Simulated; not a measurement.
# Barriers and T(E) in SiC/AlN/HfN, part 5 of 7

Aim: where the metal's Fermi level sits in the semiconductor's gap in SiC/AlN/HfN, and what the stack passes. The semiconductor is SiC zinc blende(111), undoped, with its far face capped by hydrogen, and the metal is HfN rock salt(111), with AlN wurtzite(0001) between them (whole bilayers). After relaxation the nearest pair at the metal is Hf–Al at 3.00 Å, at a slant. The common net has a side of 3.097 Å, which strains the semiconductor by +0.0 %, the layer between by -1.1 % and the metal by -3.3 %, against typed lattice constants near PBE's. The first steps treat the bulk crystals alone.

PBE DFT, plane waves, PAW files (the session's first sound run).

So far, transmission at the Fermi level (a spin, zone mean): step 5 (T(E) from the semiconductor into the metal, atomic planes …) 1.1e-4. Also channels of the lower lead: step 5 0.0278.

## (6) T(E) from the semiconductor into the metal, atomic planes in the barrier 8, gap between the electrodes 12.54 Å

Level of this step: PBE DFT, plane waves, PAW files; ballistic transmission by layer matching between semi-infinite leads.

System of this step: SiC/AlN/HfN. The cell holds 36 atoms: 7 C, 7 Si, 10 N, 4 Al, 7 Hf and 1 H. Its edges and angles: a = 3.097 Å, b = 3.097 Å, c = 59.699 Å, α = 90.0°, β = 90.0°, γ = 120.0°. Regions: left electrode, 14 atoms (7 C and 7 Si); barrier, 8 atoms (4 N and 4 Al); right electrode, 13 atoms (7 Hf and 6 N). Vacuum lies along c.

A thicker layer between them.

File input.yaml:

```yaml
crystal:
  lattice:
    - [3.097, 0.0, 0.0]
    - [-1.5485, 2.6820806755, 0.0]
    - [0.0, 0.0, 59.6986111193]
  atoms:
    - { symbol: C, position: [0.66666667, 0.33333333, 0.1356815485] }
    - { symbol: Si, position: [0.0, 0.0, 0.1462698909] }
    - { symbol: C, position: [0.0, 0.0, 0.178038856] }
    - { symbol: Si, position: [0.33333333, 0.66666667, 0.1886271984] }
    - { symbol: C, position: [0.33333333, 0.66666667, 0.2203961636] }
    - { symbol: Si, position: [0.66666667, 0.33333333, 0.230984506] }
    - { symbol: C, position: [0.66666667, 0.33333333, 0.2627534711] }
    - { symbol: Si, position: [0.0, 0.0, 0.2733418135] }
    - { symbol: C, position: [0.0, 0.0, 0.3051107787] }
    - { symbol: Si, position: [0.33333333, 0.66666667, 0.3156991211] }
    - { symbol: C, position: [0.33333333, 0.66666667, 0.3474680862] }
    - { symbol: Si, position: [0.66666667, 0.33333333, 0.3580564286] }
    - { symbol: C, position: [0.66666667, 0.33333333, 0.3901115668] }
    - { symbol: Si, position: [0.0, 0.0, 0.3998516005] }
    - { symbol: "N", position: [0.0, 0.0, 0.4302991872] }
    - { symbol: Al, position: [0.33333333, 0.66666667, 0.4415040466] }
    - { symbol: "N", position: [0.33333333, 0.66666667, 0.4728453521] }
    - { symbol: Al, position: [0.0, 0.0, 0.4840908385] }
    - { symbol: "N", position: [0.0, 0.0, 0.5154639759] }
    - { symbol: Al, position: [0.33333333, 0.66666667, 0.5266863371] }
    - { symbol: "N", position: [0.33333333, 0.66666667, 0.5580135235] }
    - { symbol: Al, position: [0.0, 0.0, 0.5696409469] }
    - { symbol: Hf, position: [0.33333333, 0.66666667, 0.6099888225] }
    - { symbol: "N", position: [0.66666667, 0.33333333, 0.633046469] }
    - { symbol: Hf, position: [0.0, 0.0, 0.6553390052] }
    - { symbol: "N", position: [0.33333333, 0.66666667, 0.6780795388] }
    - { symbol: Hf, position: [0.66666667, 0.33333333, 0.7008200724] }
    - { symbol: "N", position: [0.0, 0.0, 0.7235606059] }
    - { symbol: Hf, position: [0.33333333, 0.66666667, 0.7463011395] }
    - { symbol: "N", position: [0.66666667, 0.33333333, 0.769041673] }
    - { symbol: Hf, position: [0.0, 0.0, 0.7917822066] }
    - { symbol: "N", position: [0.33333333, 0.66666667, 0.8145227401] }
    - { symbol: Hf, position: [0.66666667, 0.33333333, 0.8372632737] }
    - { symbol: "N", position: [0.0, 0.0, 0.8600038072] }
    - { symbol: Hf, position: [0.33333333, 0.66666667, 0.8827443408] }
    - { symbol: H, position: [0.66666667, 0.33333333, 0.1172556592] }
kpoints:
  mp_grid: { grid: [12, 12, 1] }
scf:
  occupations: { method: fermi_dirac, width: 0.1 }
  max_iter: 150
hamiltonian:
  xc: pbe
efield:
  axis: 3
  dipole_correction: true
output:
  transmission:
    kmesh: [18, 18]
    e_range: [-2.5, 2.5]
    de: 0.05
    leads: [[5, 7], [28, 30]]
  dos: { projected: true, e_range: [-6, 5], de: 0.05 }
  write_potential: true
  write_density: true
  volumetric_format: npy
```

On the command line:

```sh
$ dft run input.yaml --threads 4 --pin off --max-ram 16384MiB --backend cpu --events-out ev --progress --plain --runs-dir out
```

Numbers of over 12 decimals in the logs are rounded to 6 here.

The log of the run:

```text
[...]
Crystal: 36 atoms, lattice volume = 495.881 Å³
Basis set: ecut = 420 eV, 9667 PW (Γ)
Bands: 187, of which v1, the nominal top of the filled ones, is band 151 counted from 1 (150 counted from 0)
Symmetry: 6 space group operations
[...]
k-points: 19 of 144 (time reversal used)
[...]
SCF iter   1: F=—  HF=-122295.934409 eV  |F-HF|=—  |Δ(HF+E_count)|=         —  Δρ=1.61e-2  dr2=3.61e2  ethr=1.77e-3  p=-0.011 e·Å  D=-3.87e-3 V/Å  ΔV_dip=0.23 eV  dr2_dipole=5.44e2  V_vac-E_F(+/−)=4.78/4.60 eV  ⟨swp⟩=7.0  Hψ=15461  notcnv=0  defer=273
[...]
SCF iter  15: F=-122294.417787 eV  HF=-122294.417787 eV  |F-HF|=2.44e-8  |Δ(HF+E_count)|=   1.73e-8  Δρ=1.52e-6  dr2=3.76e-8  ethr=3.32e-11  p=-0.083 e·Å  D=-3.02e-2 V/Å  ΔV_dip=1.81 eV  dr2_dipole=9.62e-12  V_vac-E_F(+/−)=4.52/2.74 eV  ⟨swp⟩=19.0  Hψ=16783  notcnv=0
[...]
SCF 1 converged in 15 iterations: F = -122294.417787 eV  dr2 = 3.76e-8
[...]
transmission: 189 of 1887 steps passed
transmission: 381 of 1887 steps passed
[...]
transmission: 1887 of 1887 steps passed
[...]
SCF converged after 15 iterations
Free energy (F): -122294.417787 eV
[...]
Internal energy: -122294.224135 eV  (E = F + TS)
E sigma→0 (E₀):  -122294.320961 eV
Entropy (-TS):   -0.193651 eV (-5.379 meV/atom)
Fermi energy:    11.809764 eV
Dipole field:    D = -0.030247 V/Å  (p = -0.082889 e·Å, saw-weighted, corrected)
Work function:   Φ+ = 4.5168 eV (in doubt: plateau slope 2.1e-1 eV/Å)   Φ− = 2.7408 eV
[...]
--- Band table (eV; the first three rows and the last of 19) ---
  k-point 0: bands = [... 147 lower, 11.0056, 11.3877, 11.8214, 11.9306, 11.9306, 12.3386, 12.3386, 12.3799, ... 32 higher]
  k-point 1: bands = [... 147 lower, 11.0790, 11.3590, 11.5813, 11.9242, 12.1372, 12.1675, 12.4738, 12.5251, ... 32 higher]
  k-point 2: bands = [... 147 lower, 10.5182, 10.9881, 11.5328, 11.8142, 12.1099, 12.5456, 12.6804, 12.7316, ... 32 higher]
  k-point 18: bands = [... 147 lower, 11.6246, 11.8929, 12.8299, 12.8514, 12.8649, 13.0835, 13.5057, 13.5175, ... 32 higher]
--- Transmission ---
  basis      : 73 plane waves across, 51 finite elements along
  points     : 37, standing for a mesh of 18 x 18
[...]
channels       : 2.777778e-2 a spin
[...]
slowest decay  : 0.0684 /Å at (0.4444, 0.0556)
[...]
channels       : 1.185185e0 a spin
[...]
slowest decay  : 0.3978 /Å at (0.3333, 0.3333)
  junction   : crystal 0 to crystal 1, 16.95 to 44.39 Å
    transmission   : 2.034872e-5 a spin
[...]
```

Elapsed: 4 min, on 4 threads of Arm Neoverse V1, shared host; peak memory 3.3 GiB.

Numbers from this step:

```
free energy                                         : -122294.4178 eV
Fermi energy                                        : 11.81 eV
transmission at the Fermi level (a spin, zone mean) : 2.03e-5
potential step in the lower lead                    : 124.6 meV
potential step in the upper lead                    : 29.1 meV
```

One spin. Table of transmission, zone mean by energy, zero at the Fermi level:

```
energy (eV)  transmission, zone mean
     -2.400                   1.3e-5
     -2.200                   7.7e-6
     -2.000                   1.1e-6
     -1.800                        0
     -1.600                        0
     -1.400                        0
     -1.200                        0
     -1.000                        0
     -0.800                        0
     -0.600                        0
     -0.400                        0
     -0.200                        0
      0.000                   2.0e-5
      0.200                   1.1e-4
      0.400                   3.1e-4
      0.600                   7.7e-4
      0.800                  0.00188
      1.000                  0.00463
      1.200                  0.00962
      1.400                   0.0147
      1.600                   0.0188
      1.800                   0.0310
      2.000                   0.0781
      2.200                    0.138
      2.400                    0.141
```

One spin. The open channels, zone mean by energy, zero at the Fermi level:

```
energy (eV)  lower lead  upper lead
     -2.400       0.787       0.324
     -2.200       0.620       0.417
     -2.000       0.435       0.417
     -1.800       0.287       0.528
     -1.600      0.0648       0.620
     -1.400           0       0.694
     -1.200           0       0.694
     -1.000           0       0.864
     -0.800           0       0.957
     -0.600           0        1.07
     -0.400           0        1.07
     -0.200           0        1.09
      0.000      0.0278        1.19
      0.200      0.0648        1.35
      0.400       0.120        1.52
      0.600       0.176         1.5
      0.800       0.213        1.57
      1.000       0.306        1.59
      1.200       0.343        1.57
      1.400       0.361        1.63
      1.600       0.472        1.67
      1.800       0.565        1.69
      2.000       0.602        1.67
      2.200       0.639        1.79
      2.400       0.843        1.99
```

Transmission over k1 and k2. At 0.0000 eV from the Fermi level.

Ten even steps from '_' (0.00 × 1e-3) to '@' (1.06 × 1e-3):
```
__++______________++________________
____________________________________
____________________________________
____________________________________
____________________________________
____________________________________
____________________________________
____________________________________
@@++______________________________++
____________________________________
____________________________________
____________________________________
____________________________________
____________________________________
____________________________________
____________________________________
__________________++______________++
@@________________@@________________
```
Columns: k1 (b1) from -0.5 to 0.444; rows upwards: k2 (b2) from -0.5 to 0.444.

Projected DOS an atom over height of the atomic layer and energy from the Fermi level. Layers: H C Si C Si C Si C Si C Si C Si C Si N Al N Al N Al N Al Hf N Hf N Hf N Hf N Hf N Hf N Hf; projections on atoms miss part of the total, and the computed bands can run out at the top of the range; a column is the mean of 3 neighbouring layers, the last of those left over.

Ten even steps from '_' (0.00 states/eV) to '@' (1.45 states/eV), each cell a mean:
```
..............--==**--++
....::........::==##==**
..::::..::..::----++--**
..::::::....::----++--++
..__....::::::----++--**
__........::..::----::++
________....__::::::::--
________..____::::--..--
______________....::..::
______________....::..==
______________....::..==
______________..__....--
______________......__..
______________==______--
..::....______--..______
..==::--______..________
::==::==..__..::________
::==--==::..----......__
::==------==++==--::--::
::==--==--++----++======
::::::--::++::--@@##@@##
::::::::::++::::%%##@@++
```
Columns: height of the atomic layer (Å) from 7.94 to 51.3 (not evenly spaced); rows upwards: energy from the Fermi level (eV) from -6 to 5.

The semiconductor's channels close between -1.55 and -0.15 eV. In the worse lead the potential repeats within 125 meV, which the program flags as too much for a lead, so a field runs through the lead, as a polar stacking gives, or the lead is short. At one or more of this run's solves the program warned of density in the dipole ramp over its bound, where dipole, forces and levels can be off.

## (7) T(E) from the semiconductor into the metal, atomic planes in the barrier 12, gap between the electrodes 17.63 Å

System of this step: SiC/AlN/HfN. The cell holds 40 atoms: 7 C, 7 Si, 12 N, 6 Al, 7 Hf and 1 H. Its edges and angles: a = 3.097 Å, b = 3.097 Å, c = 64.783 Å, α = 90.0°, β = 90.0°, γ = 120.0°. Regions: left electrode, 14 atoms (7 C and 7 Si); barrier, 12 atoms (6 N and 6 Al); right electrode, 13 atoms (7 Hf and 6 N). Vacuum lies along c.

A thicker layer between them.

File input.yaml:

```yaml
crystal:
  lattice:
    - [3.097, 0.0, 0.0]
    - [-1.5485, 2.6820806755, 0.0]
    - [0.0, 0.0, 64.7830326633]
  atoms:
    - { symbol: C, position: [0.66666667, 0.33333333, 0.1250327388] }
    - { symbol: Si, position: [0.0, 0.0, 0.1347900673] }
    - { symbol: C, position: [0.0, 0.0, 0.1640656819] }
    - { symbol: Si, position: [0.33333333, 0.66666667, 0.1738230105] }
    - { symbol: C, position: [0.33333333, 0.66666667, 0.2030986251] }
    - { symbol: Si, position: [0.66666667, 0.33333333, 0.2128559536] }
    - { symbol: C, position: [0.66666667, 0.33333333, 0.2421315682] }
    - { symbol: Si, position: [0.0, 0.0, 0.2518888968] }
    - { symbol: C, position: [0.0, 0.0, 0.2811645114] }
    - { symbol: Si, position: [0.33333333, 0.66666667, 0.2909218399] }
    - { symbol: C, position: [0.33333333, 0.66666667, 0.3201974545] }
    - { symbol: Si, position: [0.66666667, 0.33333333, 0.3299547831] }
    - { symbol: C, position: [0.66666667, 0.33333333, 0.3594941108] }
    - { symbol: Si, position: [0.0, 0.0, 0.3684697092] }
    - { symbol: "N", position: [0.0, 0.0, 0.3965276521] }
    - { symbol: Al, position: [0.33333333, 0.66666667, 0.4068531111] }
    - { symbol: "N", position: [0.33333333, 0.66666667, 0.4357346304] }
    - { symbol: Al, position: [0.0, 0.0, 0.4460975278] }
    - { symbol: "N", position: [0.0, 0.0, 0.4750083807] }
    - { symbol: Al, position: [0.33333333, 0.66666667, 0.4853499678] }
    - { symbol: "N", position: [0.33333333, 0.66666667, 0.5142184762] }
    - { symbol: Al, position: [0.0, 0.0, 0.5245813736] }
    - { symbol: "N", position: [0.0, 0.0, 0.5534922265] }
    - { symbol: Al, position: [0.33333333, 0.66666667, 0.5638338136] }
    - { symbol: "N", position: [0.33333333, 0.66666667, 0.5927023219] }
    - { symbol: Al, position: [0.0, 0.0, 0.6034171804] }
    - { symbol: Hf, position: [0.33333333, 0.66666667, 0.6405983996] }
    - { symbol: "N", position: [0.66666667, 0.33333333, 0.6618463933] }
    - { symbol: Hf, position: [0.0, 0.0, 0.6823893256] }
    - { symbol: "N", position: [0.33333333, 0.66666667, 0.7033450946] }
    - { symbol: Hf, position: [0.66666667, 0.33333333, 0.7243008637] }
    - { symbol: "N", position: [0.0, 0.0, 0.7452566327] }
    - { symbol: Hf, position: [0.33333333, 0.66666667, 0.7662124017] }
    - { symbol: "N", position: [0.66666667, 0.33333333, 0.7871681707] }
    - { symbol: Hf, position: [0.0, 0.0, 0.8081239398] }
    - { symbol: "N", position: [0.33333333, 0.66666667, 0.8290797088] }
    - { symbol: Hf, position: [0.66666667, 0.33333333, 0.8500354778] }
    - { symbol: "N", position: [0.0, 0.0, 0.8709912468] }
    - { symbol: Hf, position: [0.33333333, 0.66666667, 0.8919470159] }
    - { symbol: H, position: [0.66666667, 0.33333333, 0.1080529841] }
kpoints:
  mp_grid: { grid: [12, 12, 1] }
scf:
  occupations: { method: fermi_dirac, width: 0.1 }
  max_iter: 150
hamiltonian:
  xc: pbe
efield:
  axis: 3
  dipole_correction: true
output:
  transmission:
    kmesh: [18, 18]
    e_range: [-2.5, 2.5]
    de: 0.05
    leads: [[5, 7], [32, 34]]
  dos: { projected: true, e_range: [-6, 5], de: 0.05 }
  write_potential: true
  write_density: true
  volumetric_format: npy
```

The log of the run:

```text
[...]
Crystal: 40 atoms, lattice volume = 538.114 Å³
Basis set: ecut = 420 eV, 10465 PW (Γ)
Bands: 199, of which v1, the nominal top of the filled ones, is band 159 counted from 1 (158 counted from 0)
Symmetry: 6 space group operations
[...]
k-points: 19 of 144 (time reversal used)
[...]
points     : 37, standing for a mesh of 18 x 18
[...]
channels       : 2.777778e-2 a spin
[...]
slowest decay  : 0.0691 /Å at (0.4444, 0.0556)
[...]
channels       : 1.185185e0 a spin
[...]
slowest decay  : 0.3978 /Å at (0.3333, 0.3333)
  junction   : crystal 0 to crystal 1, 16.95 to 49.47 Å
    transmission   : 6.783378e-7 a spin
[...]
[key lines of the parts left out:]
SCF converged after 16 iterations
Free energy (F): -124142.861168 eV
Fermi energy:    11.681887 eV
Dipole field:    D = -0.027573 V/Å  (p = -0.081997 e·Å, saw-weighted, corrected)
Work function:   Φ+ = 4.4733 eV (in doubt: plateau slope 4.0e-1 eV/Å)   Φ− = 2.7488 eV
```

The job ended after 4.8 min (4 threads; peak memory 3.7 GiB).

The semiconductor's channels close between -1.55 and -0.15 eV. In the worse lead the potential repeats within 124 meV, which the program flags as too much for a lead, so a field runs through the lead, as a polar stacking gives, or the lead is short. At one or more of this run's solves the program warned of density in the dipole ramp over its bound, where dipole, forces and levels can be off.

## (8) The series together

Times are for 4 threads of Arm Neoverse V1, shared host. Results by setting:

```
no.  gap between the electrodes (Å)  potential step in the lower lead (meV)     time  memory (GiB)
  1                            7.46                                   127.5  3.5 min           2.9
  2                           12.54                                   124.6    4 min           3.3
  3                           17.63                                   123.6  4.8 min           3.7
```

The runs together. Table of transmission, zone mean by energy, zero at the Fermi level:

```
energy (eV)     7.46    12.54    17.63
     -2.400  0.00137   1.3e-5   1.4e-7
     -2.200   8.6e-4   7.7e-6   9.8e-8
     -2.000   2.0e-4   1.1e-6   2.2e-8
     -1.800        0        0        0
     -1.600        0        0        0
     -1.400        0        0        0
     -1.200        0        0        0
     -1.000        0        0        0
     -0.800        0        0        0
     -0.600        0        0        0
     -0.400        0        0        0
     -0.200        0        0        0
      0.000   1.1e-4   2.0e-5   6.8e-7
      0.200   3.9e-4   1.1e-4   3.8e-6
      0.400  0.00140   3.1e-4   1.1e-5
      0.600  0.00354   7.7e-4   3.4e-5
      0.800  0.00920  0.00188   1.0e-4
      1.000   0.0263  0.00463   3.3e-4
      1.200   0.0556  0.00962   9.9e-4
      1.400   0.0657   0.0147  0.00252
      1.600   0.0802   0.0188  0.00600
      1.800   0.0855   0.0310  0.00842
      2.000   0.0912   0.0781   0.0358
      2.200   0.0940    0.138   0.0679
      2.400    0.186    0.141   0.0635
```

(Part 5 of 7 ends here.)

[Logs are printed without paths, hosts, clocks, repeated set-up lines and the standing remarks that a program may print on its own settings, such as how far it seeks lower states.]

[Hosts, paths, dates, database ids (printed as entryN), source tags and the programs' standing remarks are cut or masked in the printed files.]
